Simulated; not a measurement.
Records of electronic-structure calculations.

**Random rock-salt alloy of TaC and ZrC (64 atoms): geometry optimisation**

The cell holds 64 atoms: 9 Zr, 32 C and 23 Ta. Cell: a = 9.048 Å, b = 9.048 Å, c = 9.048 Å, α = 90.0°, β = 90.0°, γ = 90.0°. It derives from TaC (rock-salt) and ZrC, repeated 2×2×2. rock-salt TaC, 2 x 2 x 2 conventional cells, 9 of 32 Ta sites given to Zr at random (x = 0.281), lattice by Vegard's rule (a = 4.524 A), displaced by a Gaussian of 0.02 A; then relaxed.

| Quantity | Value |
| --- | --- |
| method | Kohn-Sham DFT, RPBE, PAW (set soft_2), plane waves |
| program | unnamed code |
| settings of one run | cutoff 420 eV, 2×2×2 k-mesh, Fermi-Dirac occupations, smearing width 0.025 eV |
| cost | 3 runs, 6.4 min in all on 8 threads of Arm Neoverse V2, shared host (the runs of this entry) |
| notes | The host structure and its lattice constant were typed by rule, without a check against the phase diagram. The electron count is odd and the run has no spin polarisation. The levels lack spin–orbit coupling, which is large for the heavy elements here. |
| energy change in the relaxation | -20.41 meV/atom |
| r.m.s. displacement | 0.057 Å |
| largest displacement | 0.115 Å |
| free energy per atom | -4289.9598 eV/atom |
| density | 12.03 g/cm³ |
| pressure | 6.893 GPa |
| r.m.s. force component | 0.01184 eV/Å |
| wall time of the 3 DFT runs | 6.4 min |

Relaxation lowers the energy by 20.4 meV/atom and moves atoms by 0.057 Å r.m.s.; the r.m.s. force component goes from 0.45 to 0.012 eV/Å, the pressure goes from 6.6 to 6.9 GPa. By the final cutoffs no bond was broken or made. First to last step the energy falls by 1.306 eV; the largest move, 0.11 Å, is that of Ta11, with 1 other atom within 2 % of it.

[Hosts, paths, dates, database ids (printed as entryN), source tags and the programs' standing remarks are cut or masked in the printed files.]
